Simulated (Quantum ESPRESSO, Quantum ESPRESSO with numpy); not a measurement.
# Band extrema and thermoelectric coefficients of SiC (3C polytype, cell built by hand), part 5 of 5

Wanted: the gap, valleys, effective masses and constant-relaxation-time transport of SiC (3C polytype, cell built by hand).

Quantum ESPRESSO 7.5; DFT PBEsol, scalar-relativistic, plane waves, GBRV ultrasoft pseudopotentials.

So far. Step 4 (Ground state): At this level the gap is 1.24 eV on the k-mesh of the self-consistent run, which can miss the band edges. Step 6 (Bands along a path): The path shows an indirect gap of 1.24 eV (valence top at Γ, conduction bottom at X). The least direct gap is 4.46 eV. The relaxed cell has a = 4.356 Å (conventional setting).

### 7. Curvature at the band edges

The curvature is taken from levels at small steps around each extremum, in 13 directions and at two step lengths.

bands.in

```
 &control
  verbosity = 'high'
    calculation='bands',
    prefix='x',
    outdir='./tmp',
    pseudo_dir='./pseudo',
 /
 &system
  nbnd = 12
    ibrav=0,
    nat=2,
    ntyp=2,
    ecutwfc=45.0,
    ecutrho=270.0,
    occupations='fixed',
 /
 &electrons
  diago_full_acc = .true.
  diago_thr_init = 1.0d-9
    conv_thr=1.0d-12,
    mixing_beta=0.7,
    electron_maxstep=100,
 /
ATOMIC_SPECIES
 Si     28.0850  Si.upf
 C      12.0110  C.upf
CELL_PARAMETERS angstrom
     0.000000000    2.178200651    2.178200651
     2.178200651    0.000000000    2.178200651
     2.178200651    2.178200651    0.000000000
ATOMIC_POSITIONS crystal
 Si     0.000000000   0.000000000   0.000000000
 C      0.750000000   0.750000000   0.750000000
K_POINTS crystal
 106
   0.000000000 -0.500000000 -0.500000000 1
   0.000000000 -0.486133144 -0.486133144 1
   0.013866856 -0.500000000 -0.486133144 1
   0.013866856 -0.486133144 -0.500000000 1
   0.009805348 -0.490194652 -0.480389304 1
  -0.009805348 -0.490194652 -0.500000000 1
   0.009805348 -0.480389304 -0.490194652 1
  -0.009805348 -0.500000000 -0.490194652 1
      [... 98 more points cut here ...]
```

Launch:

```
$ OMP_NUM_THREADS=1 mpirun -n 4 pw.x -nk 4 -in bands.in > bands.out
```

Output:

```text
[banner, memory and clock lines left out]
Program PWSCF v.7.5

     Atomic positions and unit cell read from directory:
     ./tmp/x.save/

     Message from routine setup:
     using ibrav=0 with symmetry is DISCOURAGED, use correct ibrav instead

     G-vector sticks info

     bravais-lattice index     =            0
     lattice parameter (alat)  =       5.8212  a.u.
     unit-cell volume          =     139.4827 (a.u.)^3
     number of atoms/cell      =            2
     number of atomic types    =            2
     number of electrons       =         8.00
     number of Kohn-Sham states=           12
     kinetic-energy cutoff     =      45.0000  Ry
     charge density cutoff     =     270.0000  Ry
     Exchange-correlation= SLA  PW   PSX  PSC
                           (   1   4  10   8   0   0   0)

     celldm(1)=   5.821190  celldm(2)=   0.000000  celldm(3)=   0.000000
     celldm(4)=   0.000000  celldm(5)=   0.000000  celldm(6)=   0.000000

     crystal axes: (cart. coord. in units of alat)
               a(1) = (   0.000000   0.707107   0.707107 )
               a(2) = (   0.707107   0.000000   0.707107 )
               a(3) = (   0.707107   0.707107   0.000000 )

     reciprocal axes: (cart. coord. in units 2 pi/alat)
               b(1) = ( -0.707107  0.707107  0.707107 )
               b(2) = (  0.707107 -0.707107  0.707107 )
               b(3) = (  0.707107  0.707107 -0.707107 )

     PseudoPot. # 1 for Si read from file:
     ./pseudo/Si.upf
     Pseudo is Ultrasoft + core correction, Zval =  4.0
     Using radial grid of  899 points,  6 beta functions with:
                l(1) =   0
                l(2) =   0
                l(3) =   1
                l(4) =   1
                l(5) =   2
                l(6) =   2
     Q(r) pseudized with  8 coefficients,  rinner =    0.900   0.900   0.900
                                                       0.900   0.900

     PseudoPot. # 2 for C  read from file:
     ./pseudo/C.upf
     Pseudo is Ultrasoft + core correction, Zval =  4.0
     Using radial grid of  721 points,  4 beta functions with:
                l(1) =   0
                l(2) =   0
                l(3) =   1
                l(4) =   1
     Q(r) pseudized with  8 coefficients,  rinner =    1.100   1.100   1.100

     atomic species   valence    mass     pseudopotential
     Si                4.00    28.08500     Si( 1.00)
     C                 4.00    12.01100     C ( 1.00)

     24 Sym. Ops. (no inversion) found

   Cartesian axes

     site n.     atom                  positions (alat units)
         1        Si     tau(   1) = (   0.0000000   0.0000000   0.0000000  )
         2        C      tau(   2) = (   1.0606602   1.0606602   1.0606602  )

   Crystallographic axes

     site n.     atom                  positions (cryst. coord.)
         1        Si     tau(   1) = (  0.0000000  0.0000000  0.0000000  )
         2        C      tau(   2) = (  0.7500000  0.7500000  0.7500000  )

     number of k points=   106
                       cart. coord. in units 2pi/alat
        k(    1) = (  -0.7071068   0.0000000   0.0000000), wk =   0.0188679
        k(    2) = (  -0.6874961  -0.0000000   0.0000000), wk =   0.0188679
        k(    3) = (  -0.7071068   0.0196107   0.0000000), wk =   0.0188679
        k(    4) = (  -0.7071068   0.0000000   0.0196107), wk =   0.0188679
        k(    5) = (  -0.6932399   0.0138669  -0.0000000), wk =   0.0188679
        k(    6) = (  -0.6932399  -0.0138669   0.0000000), wk =   0.0188679
        [...]

                       cryst. coord.
        k(    1) = (   0.0000000  -0.5000000  -0.5000000), wk =   0.0188679
        k(    2) = (   0.0000000  -0.4861331  -0.4861331), wk =   0.0188679
        k(    3) = (   0.0138669  -0.5000000  -0.4861331), wk =   0.0188679
        k(    4) = (   0.0138669  -0.4861331  -0.5000000), wk =   0.0188679
        k(    5) = (   0.0098053  -0.4901947  -0.4803893), wk =   0.0188679
        k(    6) = (  -0.0098053  -0.4901947  -0.5000000), wk =   0.0188679
        [...]

     Dense  grid:    10417 G-vectors     FFT dimensions: (  32,  32,  32)

     Smooth grid:     5769 G-vectors     FFT dimensions: (  25,  25,  25)

     Dynamical RAM for                 wfc:       0.13 MB

     Dynamical RAM for     wfc (w. buffer):       0.13 MB

     Dynamical RAM for           str. fact:       0.32 MB

     Dynamical RAM for           local pot:       0.00 MB

     Dynamical RAM for          nlocal pot:       0.28 MB

     Dynamical RAM for                qrad:       2.64 MB

     Dynamical RAM for          rho,v,vnew:       1.23 MB

     Dynamical RAM for           G-vectors:       0.64 MB

     Dynamical RAM for          h,s,v(r/c):       0.03 MB

     Dynamical RAM for          <psi|beta>:       0.00 MB

     Dynamical RAM for                 psi:       0.26 MB

     Dynamical RAM for                hpsi:       0.26 MB

     Dynamical RAM for                spsi:       0.26 MB

     Dynamical RAM for      wfcinit/wfcrot:       0.26 MB

     Dynamical RAM for           addusdens:       7.55 MB

     The potential is recalculated from file :
     ./tmp/x.save/charge-density

     Starting wfcs are    8 randomized atomic wfcs +    4 random wfcs

     Band Structure Calculation
     Davidson diagonalization with overlap

     Computing kpt #:     1  of    27 on this pool

     Computing kpt #:     2  of    27 on this pool

     Computing kpt #:     3  of    27 on this pool

     Computing kpt #:     4  of    27 on this pool

     Computing kpt #:     5  of    27 on this pool

     Computing kpt #:     6  of    27 on this pool

     Computing kpt #:     7  of    27 on this pool

     Computing kpt #:     8  of    27 on this pool

     Computing kpt #:     9  of    27 on this pool

     Computing kpt #:    10  of    27 on this pool

     Computing kpt #:    11  of    27 on this pool

     Computing kpt #:    12  of    27 on this pool

     Computing kpt #:    13  of    27 on this pool

     Computing kpt #:    14  of    27 on this pool

     Computing kpt #:    15  of    27 on this pool

     Computing kpt #:    16  of    27 on this pool

[...]
Computing kpt #:    20  of    27 on this pool

     Computing kpt #:    21  of    27 on this pool

     Computing kpt #:    22  of    27 on this pool

     Computing kpt #:    23  of    27 on this pool

     Computing kpt #:    24  of    27 on this pool

     Computing kpt #:    25  of    27 on this pool

     Computing kpt #:    26  of    27 on this pool

     Computing kpt #:    27  of    27 on this pool

     ethr =  1.00E-09,  avg # of iterations = 47.9

     End of band structure calculation

          k =-0.7071 0.0000 0.0000 (   724 PWs)   bands (ev):

    -0.9404   1.5763   6.2007   6.2007  10.6594  13.6182  23.3680  23.3680
    24.1020  29.3945  31.5345  31.5345

          k =-0.6875-0.0000 0.0000 (   716 PWs)   bands (ev):

    -0.9763   1.6160   6.2048   6.2048  10.6685  13.6243  23.3512  23.3512
    24.0879  29.3633  31.5510  31.5510

          k =-0.7071 0.0196 0.0000 (   716 PWs)   bands (ev):

    -0.9387   1.5804   6.1841   6.1863  10.6866  13.6424  23.3362  23.3694
    24.0856  29.3229  31.4682  31.6134

          k =-0.7071 0.0000 0.0196 (   716 PWs)   bands (ev):

    -0.9387   1.5804   6.1841   6.1863  10.6866  13.6424  23.3362  23.3694
    24.0856  29.3229  31.4682  31.6134

     [... levels at further points cut ...]
          k = 0.0085-0.0085-0.0085 (   725 PWs)   bands (ev):

    -6.0110   9.3987   9.4134   9.4134  15.6254  16.6611  16.6641  16.6641
    23.8407  23.8407  25.6867  26.5334

     XML data file, pseudopotentials, collected wavefunctions
```

Wall time 3 s (4 MPI ranks of Arm Neoverse V2, shared host); peak memory 0.08 GiB.

Numbers from this step:

* gap: 1.244 eV
* least direct gap at the extrema: 4.459 eV

Principal masses from central differences at 0.008 and 0.03 1/Å; none where several bands meet, where no mass tensor could be fitted or where the gap at the point is too small for a parabola; 0.04 and 0.08 1/Å away from Γ, extrapolated to zero step, since the plane-wave count jumps with k. Band extrema:

```tsv
band	point	k1	k2	k3	valleys in the zone	degeneracy	E - E_VBM (eV)	direct gap there (eV)	m1 (m_e)	m2 (m_e)	m3 (m_e)	DOS mass of one valley (m_e)	conductivity mass (m_e)	non-parabolicity (1/eV)
conduction	X	0	0.5	0.5	3	1	1.244	4.459	0.223	0.223	0.671	0.322	0.286	-
valence	Γ	0	0	0	1	3	0	6.202	-	-	-	-	-	-
```

Cartesian directions of the cell. Directional masses, by row:

```tsv
band	point	branch from the edge	offset from the edge (eV)	m along 100 (m_e)	m along 010 (m_e)	m along 001 (m_e)	m along 110 (m_e)	m along 101 (m_e)	m along 011 (m_e)	m along 111 (m_e)
conduction	X	1	0	0.671	0.223	0.223	0.334	0.334	0.223	0.286
valence	Γ	1	0	0.586	0.586	0.586	15.3	15.3	15.3	1.63
valence	Γ	2	0	0.586	0.586	0.586	0.586	0.586	0.586	1.63
valence	Γ	3	0	0.369	0.369	0.369	0.23	0.23	0.23	0.204
```

The band alignment (eV, zero at the valence-band maximum):

```tsv
	energy (eV)
conduction X	1.24
valence Γ	0.00
valence Γ	0.00
valence Γ	0.00
```

The refined gap is 1.244 eV, within a few meV of the value on the ground-state mesh. The valence top is threefold here, which spin–orbit coupling would split.

### 8. Transport from the interpolated bands

The bands are interpolated by star functions and summed on a fine mesh. With rigid bands and one relaxation time τ, the Seebeck coefficient is free of τ and the conductivities scale with it.

This step: DFT PBEsol, scalar-relativistic, plane waves, GBRV ultrasoft pseudopotentials (Quantum ESPRESSO with numpy post-processing).

Numbers from this step:

| Quantity | Value |
| --- | --- |
| hole density-of-states mass at 300 K | 3.09 m_e, all valleys |
| electron density-of-states mass at 300 K | 0.678 m_e, all valleys; rough where light |
| gap used | 1.244 eV |

Rigid bands, constant relaxation time; rows that the mesh does not resolve are left out; x, y and z agree. Transport, by row, the first 40 of 47 rows:

```tsv
T (K)	doping (cm^-3, + holes)	mu - E_VBM (eV)	S x (uV/K)	sigma/tau x (1/(Ω m s))	kappa_e/tau x (W/(m K s))	S² sigma/tau x (W/(m K² s))	R_H, B along z (cm³/C)	Lorenz number (1e-8 V²/K²)	conductivity mass (m_e)	minority/majority carriers	mean S with tau ~ 1/DOS (uV/K)
300	-1.00e21	1.736	-21.8	7.85e19	5.68e14	3.75e10	-0.00569	2.41	0.359	9.40e-31	-8.6
300	-3.00e20	1.475	-45.4	2.63e19	1.85e14	5.41e10	-0.0193	2.35	0.322	7.60e-26	-24.7
300	-1.00e20	1.353	-88	9.30e18	6.07e13	7.20e10	-0.0576	2.18	0.303	2.50e-23	-57.4
300	-1.00e19	1.242	-247.1	9.72e17	5.47e12	5.93e10	-0.569	1.87	0.29	1.90e-20	-203.4
300	-3.00e18	1.206	-347.3	2.93e17	1.61e12	3.53e10	-1.89	1.83	0.289	2.50e-19	-301.8
300	-1.00e18	1.176	-440.9	9.77e16	5.33e11	1.90e10	-5.67	1.82	0.288	2.40e-18	-394.9
300	-1.00e17	1.116	-638.9	9.78e15	5.31e10	3.99e9	-56.7	1.81	0.288	2.40e-16	-592.6
300	1.00e17	0.1866	835.2	5.22e15	2.46e10	3.64e9	55.3	1.57	0.54	2.40e-16	796
300	1.00e18	0.127	636.8	5.22e16	2.46e11	2.12e10	5.53	1.57	0.54	2.40e-18	597.7
300	3.00e18	0.0985	542.2	1.57e17	7.39e11	4.60e10	1.84	1.57	0.54	2.70e-19	503.2
300	1.00e19	0.0669	438.7	5.22e17	2.47e12	1.00e11	0.551	1.58	0.54	2.40e-20	400.2
300	3.00e19	0.0373	344.6	1.56e18	7.43e12	1.85e11	0.183	1.59	0.542	2.50e-21	307.5
300	1.00e20	0.0021	243.1	5.15e18	2.51e13	3.04e11	0.0539	1.63	0.547	1.90e-22	210.6
300	3.00e20	-0.0376	154.8	1.49e19	7.81e13	3.57e11	0.0173	1.75	0.568	1.40e-23	131.9
300	1.00e21	-0.1103	74.1	4.47e19	2.85e14	2.45e11	0.00466	2.13	0.631	2.50e-25	56
600	-1.00e21	1.731	-43.1	7.80e19	1.10e15	1.45e11	-0.00569	2.36	0.361	1.10e-15	-21.1
600	-3.00e20	1.465	-87.2	2.59e19	3.40e14	1.97e11	-0.0193	2.19	0.326	6.50e-13	-54.4
600	-1.00e20	1.333	-152.6	9.07e18	1.09e14	2.11e11	-0.0577	2	0.311	2.50e-11	-110.9
600	-3.00e19	1.242	-243.5	2.78e18	3.15e13	1.65e11	-0.192	1.89	0.304	4.90e-10	-196.2
600	-1.00e19	1.176	-334.1	9.34e17	1.03e13	1.04e11	-0.575	1.84	0.302	5.20e-9	-285.2
600	-3.00e18	1.111	-436.5	2.81e17	3.08e12	5.35e10	-1.91	1.83	0.301	6.10e-8	-386.8
600	-1.00e18	1.053	-530.7	9.37e16	1.03e12	2.64e10	-5.74	1.82	0.301	5.60e-7	-480.9
600	-1.00e17	0.9337	-728.9	9.37e15	1.03e11	4.98e9	-57.4	1.84	0.301	5.60e-5	-679
600	1.00e17	0.4279	911.3	4.69e15	4.73e10	3.89e9	50.4	1.68	0.601	5.70e-5	877.7
600	1.00e18	0.3089	713.1	4.69e16	4.54e11	2.38e10	5.05	1.61	0.601	5.60e-7	681.9
600	3.00e18	0.252	618.5	1.41e17	1.36e12	5.38e10	1.68	1.61	0.601	6.30e-8	587.3
600	1.00e19	0.1894	514.8	4.68e17	4.54e12	1.24e11	0.504	1.62	0.602	5.60e-9	483.8
600	3.00e19	0.1317	420.5	1.40e18	1.37e13	2.48e11	0.168	1.62	0.603	6.10e-10	389.6
600	1.00e20	0.0662	317.7	4.64e18	4.59e13	4.69e11	0.0499	1.65	0.607	5.20e-11	287.7
600	3.00e20	2.00e-4	226	1.37e19	1.41e14	6.98e11	0.0163	1.72	0.619	4.80e-12	197.6
600	1.00e21	-0.0949	134.1	4.30e19	5.00e14	7.73e11	0.00462	1.94	0.656	2.30e-13	107.4
900	-1.00e21	1.722	-64	7.73e19	1.58e15	3.16e11	-0.00569	2.28	0.364	1.60e-10	-33.8
900	-3.00e20	1.448	-122.8	2.55e19	4.75e14	3.84e11	-0.0192	2.07	0.332	1.80e-8	-82.2
900	-1.00e20	1.3	-198.7	8.83e18	1.53e14	3.48e11	-0.0578	1.93	0.319	3.70e-7	-151.6
900	-3.00e19	1.183	-294.8	2.69e18	4.51e13	2.34e11	-0.192	1.86	0.314	5.60e-6	-244.5
900	-1.00e19	1.091	-387.1	9.02e17	1.50e13	1.35e11	-0.577	1.85	0.312	5.50e-5	-335.8
900	-3.00e18	0.9948	-489.5	2.71e17	4.71e12	6.50e10	-1.92	1.93	0.312	6.30e-4	-438.3
900	-1.00e18	0.9093	-579.2	9.12e16	2.22e12	3.06e10	-5.7	2.71	0.311	0.0057	-531.7
900	-1.00e17	0.7566	-532.1	1.45e16	4.78e12	4.12e9	-29.6	36.5	-	0.29	-675.1
900	1.00e17	0.6608	259.2	9.89e15	6.84e12	6.64e8	-6.43	76.8	-	0.29	-541.3
```

Mean of the diagonal. Table of Seebeck coefficient by p-type doping:

```tsv
p-type doping (cm^-3)	300 K (μV/K)	600 K (μV/K)	900 K (μV/K)
1.0e17	835	911	259
1.0e18	637	713	740
3.0e18	542	618	664
1.0e19	439	515	563
3.0e19	345	420	468
1.0e20	243	318	366
3.0e20	155	226	273
1.0e21	74.1	134	177
```

The density of states has structure finer than the step of the table below, so its rows give means over 0.1 eV, whole bins alone (the curve runs from -1.5 to 2.74 eV). Peaks (eV: height): -1.38: 1.08, -0.58: 0.566.

The density of states by energy, zero at the valence-band maximum; means over each step:

energy (eV), density of states (states/eV/cell) and a bar:
```
     -1.4       1.02 ##############################
     -1.3       1.01 ##############################
     -1.2       1.00 ##############################
     -1.1       1.01 ##############################
     -1.0       0.83 ########################
     -0.9       0.71 #####################
     -0.8       0.64 ###################
     -0.7       0.59 #################
     -0.6       0.52 ###############
     -0.5       0.46 ##############
     -0.4       0.41 ############
     -0.3       0.38 ###########
     -0.2       0.31 #########
     -0.1       0.24 #######
      0.0       0.06 ##
      0.1       0.00 
      0.2       0.00 
      0.3       0.00 
      0.4       0.00 
      0.5       0.00 
      0.6       0.00 
      0.7       0.00 
      0.8       0.00 
      0.9       0.00 
      1.0       0.00 
      1.1       0.00 
      1.2       0.00 
      1.3       0.02 #
      1.4       0.03 #
      1.5       0.04 #
      1.6       0.05 ##
      1.7       0.07 ##
      1.8       0.08 ##
      1.9       0.09 ###
      2.0       0.10 ###
      2.1       0.11 ###
      2.2       0.12 ####
      2.3       0.13 ####
      2.4       0.15 ####
      2.5       0.16 #####
      2.6       0.17 #####
```

The hot, lightly doped rows show conduction by both carriers. Its onset is set by the gap, which a semilocal level does not get right.

Settings: bands on 18×18×18 points, 1247 star functions (5 a point), sums on 108×108×108; no shift of the gap.

The thermal density-of-states mass of electrons, 0.68 mₑ, agrees with 0.67 mₑ from the curvature and the valley count.

### 9. Summary of results

```json
{
  "gap": "1.244 eV, indirect",
  "valence-band maximum": "Γ",
  "conduction-band minimum": "X",
  "electron masses (mₑ)": "0.223, 0.223, 0.671",
  "electron valleys": "3",
  "hole masses along [100], from the top branch down (mₑ)": "0.586, 0.586, 0.369",
  "hole masses along [111], from the top branch down (mₑ)": "1.63, 1.63, 0.204",
  "Seebeck coefficient at 300 K, n-type 1e19 cm⁻³ (x, y, z)": "-247, -247, -247 µV/K",
  "Seebeck coefficient at 300 K, p-type 1e19 cm⁻³ (x, y, z)": "439, 439, 439 µV/K"
}
```

SiC (3C polytype, cell built by hand) has an indirect gap of 1.24 eV at this level, from Γ to X, with conductivity masses of 0.29 mₑ (from the curvature) for electrons and 0.54 mₑ (thermal average) for holes. The conduction valley is strongly anisotropic: its heaviest mass is 3.0 times its lightest. The valence top is 3-fold degenerate, so holes have several branches whose masses depend on direction. At 1e20 cm⁻³ and 300 K the power factor over τ is larger for holes, by a factor of 4.2; equal relaxation times are assumed, which favours heavy bands. At low doping and high temperature, carriers excited across this gap cut the Seebeck coefficient and raise the Lorenz number. Between 1e17 and 1e18 cm⁻³ the Seebeck coefficient of holes falls by 198 µV/K, the (k/e) ln 10 = 198 µV/K a decade of a non-degenerate gas. At 300 K and 1e18 cm⁻³ the holes give a Lorenz number of 1.57e-8 V²/K², against 1.86e-8 for one parabolic band: bands that are flat along one direction or narrow against kT pull it down (1.49e-8 in two dimensions). Semilocal functionals usually give gaps that are too small, and light masses that are too light along with them. Without spin–orbit coupling the valence top is threefold; the coupling would split off one band and change the heavy-hole masses. The cell was built by hand with ideal stacking and relaxed free-standing, without a substrate.

[Launcher and loader lines and one remark on files are left out of these logs.]

[Logs are printed without paths, hosts, clocks, repeated set-up lines and the standing remarks that a program may print on its own settings, such as how far it seeks lower states.]

[Hosts, paths, dates, database ids (printed as entryN), source tags and the programs' standing remarks are cut or masked in the printed files.]
